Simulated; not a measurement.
**Relaxing h-BP hexagonal flake, H-capped, Sb on P sites (60 atoms)**

The cell holds 60 atoms: 15 P, 21 B, 6 Sb and 18 H. Its edges and angles: a = 27.436 Å, b = 25.300 Å, c = 10.000 Å, α = 90.0°, β = 90.0°, γ = 90.0°. It derives from BP (h-BP). h-BP (a = 3.21 A), rectangular cell with x along the armchair direction; hexagon of inner radius 7.5 A, edges capped with H, 10 A of vacuum, 6 of 21 P replaced by Sb at random, displaced by a Gaussian of 0.02 A; then relaxed. Regions: sheet, 42 atoms (15 P, 21 B and 6 Sb); hydrogen, 18 atoms (18 H). Vacuum lies along a, b and c.

```
method                                           : Kohn-Sham DFT, PBE, PAW (set soft_2), plane waves
program                                          : unnamed code
settings of one run                              : cutoff 420 eV, 1×1×1 k-mesh, Fermi-Dirac occupations, smearing width 0.05 eV, collinear spin, starting moments on Sb, summing to 1.2 μB
cost                                             : 3 runs, 23 min in all on 4 threads of Arm Neoverse V2, shared host (the runs of this entry)
notes                                            : The program’s warnings: seeded moment not kept, slots ram shed and xc potential rough in thin density. The highest filled and lowest empty levels differ by 1.51 eV (at Γ alone); a semilocal functional tends to put such gaps too low. No spin–orbit coupling is included, so levels derived from the heavy atoms are approximate.
energy change in the relaxation                  : -292.8 meV/atom
r.m.s. displacement                              : 0.509 Å
largest displacement                             : 1.101 Å
free energy per atom                             : -896.5030 eV/atom
r.m.s. force component                           : 0.00377 eV/Å
spacing of highest filled and lowest empty level : 1.509 eV
wall time of the 3 DFT runs                      : 23 min
```

Relaxation lowers the energy by 293 meV/atom and moves atoms by 0.51 Å r.m.s.; the r.m.s. force component goes from 2.2 to 0.0038 eV/Å, and the gap from 1.57 to 1.51 eV. By the final cutoffs no bond was broken or made. First to last step the energy falls by 17.570 eV; the largest move, 1.10 Å, is that of Sb35.

[Logs are printed without paths, hosts, clocks, repeated set-up lines and the standing remarks that a program may print on its own settings, such as how far it seeks lower states.]

[Hosts, paths, dates, database ids (printed as entryN), source tags and the programs' standing remarks are cut or masked in the printed files.]
